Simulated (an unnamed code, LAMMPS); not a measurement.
# Charge trapping in a frame of amorphous poly(vinyl fluoride) (as short chains C22F10H36) from 300 K (136 atoms), part 2 of 4

Aim: add and remove one electron in a frame of amorphous poly(vinyl fluoride) (as short chains C22F10H36) from 300 K (136 atoms), with atoms held and relaxed, and read trapping energy and localisation.

unnamed code; Kohn-Sham DFT, LDA, PAW (set soft_2), plane waves.

The cell: 44 C, 20 F and 72 H. The network of contacts between molecules at the start is that of the classical potential that made the cell. Sampling is at Γ alone, for a cell whose shortest periodic width is 11 Å.

So far. Step 2 (Single point at the start): The r.m.s. force at the start is 0.89 eV/Å. Step 3 (Relaxation): The relaxation converged after 11 steps, 5.45 eV below its start, with a largest force component of 0.032 eV/Å.

**4. Single point at the relaxed geometry**

The electronic structure is read at the final geometry, in a run of its own.

input.yaml reads:

```yaml
crystal:
  lattice:
    - [10.78108, 0.0, 0.0]
    - [0.0, 10.78108, 0.0]
    - [0.0, 0.0, 10.78108]
  atoms:
    - { symbol: C, position: [0.65065, 0.62493, 0.50327] }
    - { symbol: C, position: [0.54037, 0.68672, 0.44345] }
    - { symbol: C, position: [0.57096, 0.81011, 0.38713] }
    - { symbol: F, position: [0.45941, 0.86376, 0.3464] }
    - { symbol: C, position: [0.65528, 0.79949, 0.27692] }
    - { symbol: C, position: [0.66876, 0.9155, 0.20145] }
    [... 124 atom lines left out ...]
    - { symbol: H, position: [0.97239, 0.02218, 0.54717] }
    - { symbol: H, position: [0.83998, 0.97837, 0.45871] }
    - { symbol: H, position: [0.71102, 0.99458, 0.65507] }
    - { symbol: H, position: [0.96919, 0.99944, 0.77563] }
    - { symbol: H, position: [0.82474, 0.98543, 0.85551] }
    - { symbol: H, position: [0.86456, 0.12728, 0.78004] }
kpoints:
  mp_grid: { grid: [1, 1, 1] }
hamiltonian:
  xc: lda
scf:
  occupations: { method: fermi_dirac, width: 0.025 }
output:
  forces: true
  stress: true
  populations: true
  dos:
    method: { smearing: { sigma: 0.1 } }
    de: 0.1
    projected: { site_lists: { C: [C], F: [F], H: [H] } }
  eigenvalues: true
  write_density: true
  write_potential: true
  volumetric_format: npy
  elf: true
```

Started as:

```
> dft run input.yaml --threads 4 --pin off --max-ram 8192MiB --backend cpu --events-out ev --progress --plain --runs-dir out
```

Numbers of over 12 decimals in the logs are rounded to 6 here.

The log of the run:

```text
[...]
Crystal: 136 atoms, lattice volume = 1253.103 Å³
Basis set: ecut = 420 eV, 24405 PW (Γ)
Bands: 330, of which v1, the nominal top of the filled ones, is band 194 counted from 1 (193 counted from 0)
Symmetry: 1 space group operations
[...]
k-points: 1
[...]
SCF iter   1: F=—  HF=-27693.802623 eV  |F-HF|=—  |Δ(HF+E_count)|=         —  Δρ=1.04e-2  dr2=9.13e-1  ethr=1.77e-3  ⟨swp⟩=6.0  Hψ=1462  notcnv=0  defer=30
[...]
SCF iter   9: F=-27693.514623 eV  HF=-27693.514623 eV  |F-HF|=8.02e-8  |Δ(HF+E_count)|=   6.32e-7  Δρ=2.12e-6  dr2=7.59e-8  ethr=2.58e-11  ⟨swp⟩=17.0  Hψ=2802  notcnv=0
SCF 1 converged in 9 iterations: F = -27693.514623 eV  dr2 = 7.59e-8
[...]
SCF converged after 9 iterations
Free energy (F): -27693.514623 eV
[...]
Internal energy: -27693.514623 eV  (E = F + TS)
E sigma→0 (E₀):  -27693.514623 eV
Fermi energy:    1.604612 eV
[...]
--- Forces (eV/Å), atoms counted from 1 ---
  atom   1  C     -0.00377523    -0.01573537     0.00150973
  atom   2  C     -0.00599848     0.01102565    -0.00074726
  atom   3  C      0.00441933     0.00662114    -0.00460716
  atom   4  F     -0.00360759    -0.00120666     0.00065835
  atom   5  C      0.00681582    -0.01141240    -0.00531634
  atom   6  C     -0.00748092    -0.00343210    -0.00178256
  atom   7  F      0.00722306     0.00817422     0.00551982
  atom   8  C     -0.00238234    -0.00692302     0.00146614
  atom   9  C      0.00218820     0.00432311     0.01692752
  atom  10  F     -0.00059065    -0.00091053    -0.00257323
  atom  11  C     -0.01662106    -0.00424753    -0.00774935
  atom  12  C     -0.00361883    -0.00996169     0.00489954
  atom  13  F     -0.00116477     0.00238064     0.00490465
  atom  14  C      0.00924177     0.01183856     0.00593426
[...]
atom 135  H     -0.00980290    -0.00771546     0.01414811
  atom 136  H     -0.00253486     0.01348882     0.00332227
  max |Σ_I F_I| component: 3.24e-4 eV/Å
--- Stress (GPa, compression-positive) ---
       -0.434877      -0.013492      -0.089626
       -0.013492      -0.435747      -0.073317
       -0.089626      -0.073317      -0.188087
  P = ⅓ Tr σ = -0.3529 GPa (-3.529 kbar)
--- Band table (eV) ---
[...]
--- Löwdin populations: 136 sites ---
  site symbol       q [e]
     0      C      4.4929
     1      C      4.2836
     2      C      3.7982
[...]
135      H      0.8005
  spilling = 0.009414 (of n_electrons = 388.000000)
```

It took 18 s on 4 threads of Arm Neoverse V1, shared host; peak memory 1.3 GiB.

Numbers from this run:

```
free energy                                      : -27693.5146 eV
free energy per atom                             : -203.6288 eV/atom
SCF cycles                                       : 9
pressure                                         : -0.3529 GPa
r.m.s. force component                           : 0.00525 eV/Å
longest force                                    : 0.03278 eV/Å
Fermi energy                                     : 1.605 eV
gap (highest filled to lowest empty level) : 6.012 eV
spilling of the projection                       : 0.009414
```

Löwdin charges by element (they lack the spilled electrons, 0.027 e an atom on average):

| element | coordination | atoms | mean charge (e) | spread | least | most |
| --- | --- | --- | --- | --- | --- | --- |
| C | all | 44 | -0.096 | 0.273 | -0.493 | 0.211 |
| F | all | 20 | -0.298 | 0.0049 | -0.308 | -0.292 |
| H | all | 72 | 0.192 | 0.0122 | 0.165 | 0.225 |

States in the cell by windows of 1 eV, zero at the Fermi level; the larger projections on atomic orbitals stand beside the total:

| from (eV) | to (eV) | total | C p | F p | H s | C s |
| --- | --- | --- | --- | --- | --- | --- |
| -14 | -13 | 7.7 | 2.2 | 0.3 | 1.4 | 3.6 |
| -13 | -12 | 8.5 | 2.2 | 1.2 | 1.3 | 3.2 |
| -12 | -11 | 12.3 | 3.5 | 2.3 | 2.2 | 3.5 |
| -11 | -10 | 23.3 | 7.0 | 5.6 | 4.6 | 4.7 |
| -10 | -9 | 17.2 | 8.7 | 5.4 | 2.2 | 0.2 |
| -9 | -8 | 39.5 | 19.7 | 13.8 | 4.0 | 0.8 |
| -8 | -7 | 28.7 | 13.3 | 11.2 | 3.1 | 0.8 |
| -7 | -6 | 40.1 | 15.0 | 17.5 | 6.1 | 1.2 |
| -6 | -5 | 42.9 | 18.3 | 13.8 | 10.0 | 0.4 |
| -5 | -4 | 47.5 | 17.5 | 20.8 | 8.3 | 0.5 |
| -4 | -3 | 43.4 | 19.3 | 14.6 | 8.7 | 0.3 |
| -3 | -2 | 0.5 | 0.3 | 0.2 | 0.1 | 0.0 |
| -2 | 2 | 0.0 | 0.0 | 0.0 | 0.0 | 0.0 |
| 2 | 3 | 1.7 | 0.3 | 0.0 | 0.6 | 0.2 |
| 3 | 4 | 16.6 | 4.2 | 0.6 | 5.1 | 1.5 |
| 4 | 5 | 28.2 | 8.6 | 1.4 | 7.4 | 2.4 |

Between -26 and -14 eV lie 74 more states.

The levels nearest the highest filled one (over half full), pooled over k-points and spins:

| level less the highest filled one (eV) | occupation |
| --- | --- |
| -0.320 | 2 |
| -0.295 | 2 |
| -0.238 | 2 |
| -0.226 | 2 |
| -0.141 | 2 |
| 0 | 2 |
| 6.01 | 0 |
| 6.11 | 0 |
| 6.31 | 0 |
| 6.55 | 0 |
| 6.65 | 0 |
| 6.74 | 0 |

Valence density in the ac plane at fractional y = 0.186, with atoms of C and F and H within 0.2 Å of it. It is the smooth field of the valence electrons, not physical close to the nuclei.

Values in units of 1e0 e/Å³, 13 rows by 16 columns, each cell a mean:
```
0.1 0.1 0.2 0.4 0.2 0.1 0.4 1.3 1.0 0.5 0.5 0.3 0.1 0.0 0.0 0.1
0.0 0.2 0.4 0.7 0.7 0.4 0.7 1.7 1.3 0.9 1.0 0.3 0.0 0.0 0.0 0.0
0.0 0.1 0.2 0.8 1.6 1.5 1.7 1.4 0.3 0.2 0.7 0.3 0.0 0.1 0.1 0.0
0.0 0.0 0.2 3.1 2.6 0.5 0.8 0.8 0.1 0.0 0.0 0.0 0.0 0.1 0.1 0.0
0.0 0.0 0.3 4.2 3.2 0.2 0.1 0.1 0.0 0.0 0.0 0.0 0.1 0.3 0.2 0.0
0.1 0.1 0.1 0.1 0.1 0.1 0.0 0.0 0.0 0.0 0.2 0.9 0.6 1.5 0.7 0.1
0.6 1.3 0.3 0.1 0.6 0.5 0.1 0.2 0.4 0.1 1.2 8.0 2.4 1.5 1.2 0.4
0.5 0.4 0.1 0.1 0.6 0.9 0.3 0.3 0.5 0.1 0.2 0.9 0.4 0.6 1.5 1.0
0.1 0.1 0.1 0.1 0.4 1.1 0.3 0.1 0.1 0.1 0.1 0.1 0.0 0.2 1.0 0.6
0.0 0.1 0.1 0.0 0.1 0.4 0.2 0.7 0.7 0.4 0.8 0.2 0.0 0.0 0.1 0.1
0.2 0.1 0.0 0.0 0.0 0.0 0.3 6.1 5.4 0.5 0.3 0.1 0.0 0.0 0.0 0.1
1.0 0.2 0.2 0.8 0.4 0.0 0.1 0.9 0.9 0.1 0.2 0.3 0.1 0.0 0.1 0.7
0.3 0.1 0.4 2.0 0.9 0.1 0.1 0.2 0.1 0.1 0.5 1.3 0.3 0.0 0.1 0.3
```
Columns run along a (10.8 Å), rows up along c (10.8 Å). Atoms in or near the plane, at fractional coordinates: C at (0.28, 0.80), F at (0.23, 0.68), C at (0.42, 0.79), C at (0.49, 0.91), F at (0.49, 0.18), F at (0.71, 0.49), H at (0.00, 0.11), H at (0.67, 0.82), H at (0.66, 0.26), H at (0.51, 0.45), H at (0.30, 0.47), H at (0.33, 0.31), H at (0.09, 0.49).

Electrostatic potential energy in the ac plane at fractional y = 0.186, with atoms of C and F and H within 0.2 Å of it. With pseudopotentials it is smooth inside the atoms' cores, unlike the true potential.

Ten even steps from '_' (-45 eV) to '@' (6 eV), each cell a mean:
```
@@@@@@@@@@%%%%%%@@@@@@@@%%##++++##%%%%%%%%%%@@@@@@@@@@@@@@@@
@@@@@@@@@@@@%%@@@@@@@@@@%%--____==######%%@@@@@@@@@@@@@@@@@@
@@@@@@@@%%%%%%%%%%%%@@@@%%--____==##**##%%@@@@@@@@@@@@@@@@@@
@@@@%%%%%%%%##++--==####====++**%%%%##==--##@@@@@@@@@@@@@@@@
@@@@@@@@@@@@##..____++::____++%%@@@@%%++--##@@@@@@@@@@@@@@@@
@@@@@@@@@@@@##--..::**--__..**@@@@@@@@@@@@@@@@@@@@@@@@@@@@@@
@@@@@@@@@@%%==::==##%%%%####%%@@@@@@@@@@@@@@@@@@@@@@@@@@@@@@
@@@@@@@@@@**..__::%%@@@@@@@@@@@@@@@@@@@@@@@@@@@@@@@@@@@@@@@@
@@@@@@@@@@%%==::++@@@@@@@@@@@@@@@@@@@@@@@@@@@@@@@@%%%%@@@@@@
@@@@@@@@@@@@@@@@@@@@@@@@@@@@@@@@@@@@@@@@@@@@@@@@%%**##%%@@@@
@@@@@@@@@@@@@@@@@@@@@@@@@@@@@@@@@@@@@@@@%%**####--..--##@@@@
@@%%====%%@@@@@@%%##@@@@@@@@@@@@@@@@@@@@--__..==..__..**%%@@
%%##====%%@@@@%%--..##@@@@@@%%--**@@@@@@--__..++++--==**##%%
%%##%%%%@@@@@@@@##**##%%@@@@%%==**@@@@@@%%**##@@%%##==__::##
%%%%@@@@@@@@@@@@%%####%%@@@@@@@@@@@@@@@@@@@@@@@@@@%%++..--##
@@@@@@@@@@@@@@@@@@##++%%@@@@@@@@@@@@@@@@@@@@@@@@@@@@%%++**%%
@@@@@@@@@@@@@@@@%%==..##@@@@@@@@@@@@@@##%%@@@@@@@@@@@@%%%%@@
@@@@@@@@@@@@@@@@@@%%##@@@@@@@@%%%%%%%%--==%%@@@@@@@@@@@@@@@@
@@@@@@@@@@@@@@@@@@@@@@@@@@**::::**%%%%##%%@@@@@@@@@@@@@@@@@@
@@@@@@@@@@@@@@@@@@@@@@@@@@--____--%%%%@@@@@@@@@@@@@@@@@@@@@@
==%%@@@@@@@@@@@@@@@@@@@@@@##----##@@@@@@@@@@@@@@@@@@@@@@@@**
--##@@@@@@@@####@@@@@@@@@@@@@@@@@@@@@@@@%%%%%%@@@@@@@@@@@@++
%%@@@@@@@@##----%%@@@@@@@@@@@@@@@@@@@@%%##--**@@@@@@@@@@@@%%
@@@@@@@@@@%%++++%%@@@@@@@@@@@@@@@@@@@@%%##**%%@@@@@@@@@@@@@@
```
Columns run along a (10.8 Å; values clipped at the 3rd and 97th percentile), rows up along c (10.8 Å). Atoms in or near the plane, at fractional coordinates: C at (0.28, 0.80), F at (0.23, 0.68), C at (0.42, 0.79), C at (0.49, 0.91), F at (0.49, 0.18), F at (0.71, 0.49), H at (0.00, 0.11), H at (0.67, 0.82), H at (0.66, 0.26), H at (0.51, 0.45), H at (0.30, 0.47), H at (0.33, 0.31), H at (0.09, 0.49).

The highest filled and lowest empty levels differ by 6.01 eV (at Γ alone); a local or semilocal functional tends to put such gaps too low. In a disordered cell it changes from sample to sample, and tail or defect levels can set it. Mean Löwdin charges: C -0.10, F -0.30, H +0.19 e (they miss 0.94 % of the electrons, so they add up to more than the cell's charge). The largest share in the top eV of filled states is C p (45 % of the projected weight), and in the lowest eV of empty states H s (45 % of the projected weight).

**5. An extra electron, atoms held**

The electron count changes by one with the atoms held: a vertical process, on a uniform background, with spin and a narrow Fermi–Dirac smearing. Its energy against the neutral cell hangs on the program's zero of potential.

input.yaml reads:

```yaml
crystal:
  lattice:
    - [10.78108, 0.0, 0.0]
    - [0.0, 10.78108, 0.0]
    - [0.0, 0.0, 10.78108]
  atoms:
    [... the 136 atom lines of step 4 ...]
total_charge: -1
kpoints:
  mp_grid: { grid: [1, 1, 1] }
hamiltonian:
  xc: lda
scf:
  occupations: { method: fermi_dirac, width: 0.01 }
  lower_state_search: "off"
output:
  forces: true
  stress: true
  populations: true
  dos:
    method: { smearing: { sigma: 0.08 } }
    de: 0.1
    projected: { site_lists: { C: [C], F: [F], H: [H] } }
  eigenvalues: true
  write_density: true
  write_potential: true
  volumetric_format: npy
magnetization:
  spin_polarized: true
  initial_magnetization: 1
```

The log of the run:

```text
[...]
Crystal: 136 atoms, lattice volume = 1253.103 Å³
Basis set: ecut = 420 eV, 24405 PW (Γ)
Bands: 331, of which v1, the nominal top of the filled ones, is band 195 counted from 1 (194 counted from 0)
Symmetry: 1 space group operations
[...]
k-points: 1
[...]
Starting moments: Σ|m| = 1 μB on 136 of 136 sites
[...]
SCF iter   1: F=—  HF=-27839.862954 eV  |F-HF|=—  |Δ(HF+E_count)|=         —  Δρ=8.95e-2 (↑8.95e-2 ↓8.93e-2)  dr2=4.88e2  dr2_m=3.85e-2  M=1.000 μB ∫|m|=1.014 μB  β_m=1.00  ethr=3.10e-3  ⟨swp⟩=6.0  Hψ=2704  notcnv=0  defer=150
[...]
spin=Collinear: Resta preconditioning applied to the charge; magnetization (m = ρ↑ − ρ↓) channel mixes plain (no charge-response kernel on spin).
SCF iter   2: F=—  HF=-27729.585721 eV  |F-HF|=—  |Δ(HF+E_count)|=         —  Δρ=4.22e-2 (↑4.22e-2 ↓4.22e-2)  dr2=1.05e2  dr2_m=2.42e-2  M=0.800 μB ∫|m|=0.835 μB  β_m=0.30  ethr=3.10e-3  ⟨swp⟩=3.0  Hψ=1274  notcnv=0  defer=261
[...]
SCF iter   7: F=—  HF=-27688.953509 eV  |F-HF|=—  |Δ(HF+E_count)|=   2.97e-3  Δρ=1.41e-3 (↑1.41e-3 ↓1.30e-3)  dr2=9.32e-2  dr2_m=2.71e-3  M=1.000 μB ∫|m|=1.023 μB  β_m=0.30  ethr=5.52e-5  ⟨swp⟩=5.0  Hψ=732  notcnv=0  defer=258
[...]
spin-set hold released at iteration 7 (site moments contracting): the magnetisation degrees of freedom join the quasi-Newton model from the next iteration; the mixer history was flushed
SCF iter   8: F=—  HF=-27688.959535 eV  |F-HF|=—  |Δ(HF+E_count)|=   6.03e-3  Δρ=9.26e-4 (↑9.26e-4 ↓9.19e-4)  dr2=3.14e-2  dr2_m=9.35e-4  M=1.000 μB ∫|m|=1.022 μB  β_m=0.44  ethr=2.40e-5  ⟨swp⟩=5.0  Hψ=439  notcnv=0  defer=258
SCF iter   9: F=—  HF=-27688.967157 eV  |F-HF|=—  |Δ(HF+E_count)|=   7.62e-3  Δρ=6.47e-4 (↑6.47e-4 ↓5.09e-4)  dr2=3.63e-2  dr2_m=7.20e-4  M=1.000 μB ∫|m|=1.024 μB  β_m=0.60  ethr=8.08e-6  ⟨swp⟩=5.0  Hψ=441  notcnv=0  defer=258
[...]
SCF iter  18: F=-27688.970970 eV  HF=-27688.970970 eV  |F-HF|=1.28e-8  |Δ(HF+E_count)|=   2.60e-9  Δρ=5.03e-7 (↑5.03e-7 ↓3.53e-7)  dr2=2.42e-8  dr2_m=4.09e-10  M=1.000 μB ∫|m|=1.026 μB  β_m=0.84  ethr=2.48e-11  ⟨swp⟩=6.0  Hψ=2780  notcnv=0
SCF iter  19: F=-27688.970970 eV  HF=-27688.970970 eV  |F-HF|=1.03e-9  |Δ(HF+E_count)|=  9.46e-11  Δρ=1.48e-7 (↑1.48e-7 ↓1.14e-7)  dr2=1.91e-9  dr2_m=2.31e-11  M=1.000 μB ∫|m|=1.026 μB  ethr=6.21e-12  ⟨swp⟩=5.0  Hψ=2734  notcnv=0
SCF 1 converged in 19 iterations: F = -27688.970970 eV  dr2 = 1.91e-9
[...]
SCF converged after 19 iterations
Magnetization: 1.0000 μB (195.0000 up, 194.0000 down)
Absolute magnetization: 1.0267 μB (∫|ρ↑−ρ↓|, with the PAW one-centre terms)
[...]
Per-site moments (μB) at R_I (Å): [(0.00232784, 0.454746), (0.00114002, 0.454558), (0.000379417, 0.457363), (0.00103542, 0.579513), (0.00212094, 0.455922), [...]
Free energy (F): -27688.970970 eV
[...]
Internal energy: -27688.965486 eV  (E = F + TS)
E sigma→0 (E₀):  -27688.968228 eV
Entropy (-TS):   -0.005485 eV (-0.040 meV/atom)
Fermi energy:    4.542393 eV
[...]
Σ components = -27688.970970   (vs F -27688.970970, Δ=0.00e0)
--- Forces (eV/Å), atoms counted from 1 ---
  atom   1  C     -0.05792070     0.07676982     0.02004090
  atom   2  C     -0.02144941    -0.03037134     0.06315571
  atom   3  C     -0.00325526    -0.00645336    -0.07003916
  atom   4  F      0.01064835     0.04611004     0.06848709
[...]
atom 136  H     -0.00991470     0.01860819     0.00532649
  max |Σ_I F_I| component: 1.25e-4 eV/Å
--- Stress (GPa, compression-positive) ---
       -0.452297       0.013995      -0.094877
        0.013995      -0.476146      -0.086300
       -0.094877      -0.086300      -0.272557
  P = ⅓ Tr σ = -0.4003 GPa (-4.003 kbar)
--- Band table (eV) ---
[...]
--- Löwdin populations: 136 sites ---
  site symbol       q [e]    m [muB]
     0      C      4.5009     0.0096
     1      C      4.2895     0.0049
     2      C      3.8039     0.0044
[...]
135      H      0.8025     0.0012
  spilling = 0.010268 (of n_electrons = 389.000000)
```

It took 48 s on 4 threads; peak memory 2.3 GiB; 3.1 min of CPU time.

An extra electron, atoms held: the energy stands 4.54 eV above that of the reference, with a moment of 1.00 μB.

The levels nearest the highest filled one (over half full), pooled over k-points and spins:

| level less the highest filled one (eV) | occupation |
| --- | --- |
| -6.10 | 1 |
| -6.01 | 1 |
| -6.00 | 1 |
| 0 | 0.922 |
| 0.0494 | 0.078 |
| 0.162 | 0 |
| 0.245 | 0 |
| 0.271 | 0 |

Spin density in the ac plane at fractional y = 0.186, with atoms of C and F and H within 0.2 Å of it.

Ten even steps from '0' (-0.23 × 1e-3 e/Å³) to '9' (3.01 × 1e-3 e/Å³), each cell a mean:
```
011233210000133011101210000000
011234421100279211000000000000
000123433210133210000000111000
000001124532100000000011111100
000000002412420000000111111100
000000011001210000111122221100
000000241011110011111111111100
000000241001000011111111110000
000011121000000001111110000000
011111110000000000000000121000
012211100000000000000001461000
015521000000000000002100320011
003410000000000100013200000452
100000000000000000000000122694
111111000121000000000000147411
011111100231001100000000024410
011111100120001100000000000000
111111111000000000010001100000
111111111111000000000001111111
001111111111005410000001111100
100111111111002201110000010001
200110000111100011110110000013
100110000011000111101431000012
001122100000000011101431000000
```
Columns run along a (10.8 Å), rows up along c (10.8 Å). Atoms in or near the plane, at fractional coordinates: C at (0.28, 0.80), F at (0.23, 0.68), C at (0.42, 0.79), C at (0.49, 0.91), F at (0.49, 0.18), F at (0.71, 0.49), H at (0.00, 0.11), H at (0.67, 0.82), H at (0.66, 0.26), H at (0.51, 0.45), H at (0.30, 0.47), H at (0.33, 0.31), H at (0.09, 0.49).

[end of part 2 of 4]

[Logs are printed without paths, hosts, clocks, repeated set-up lines and the standing remarks that a program may print on its own settings, such as how far it seeks lower states.]

[Hosts, paths, dates, database ids (printed as entryN), source tags and the programs' standing remarks are cut or masked in the printed files.]
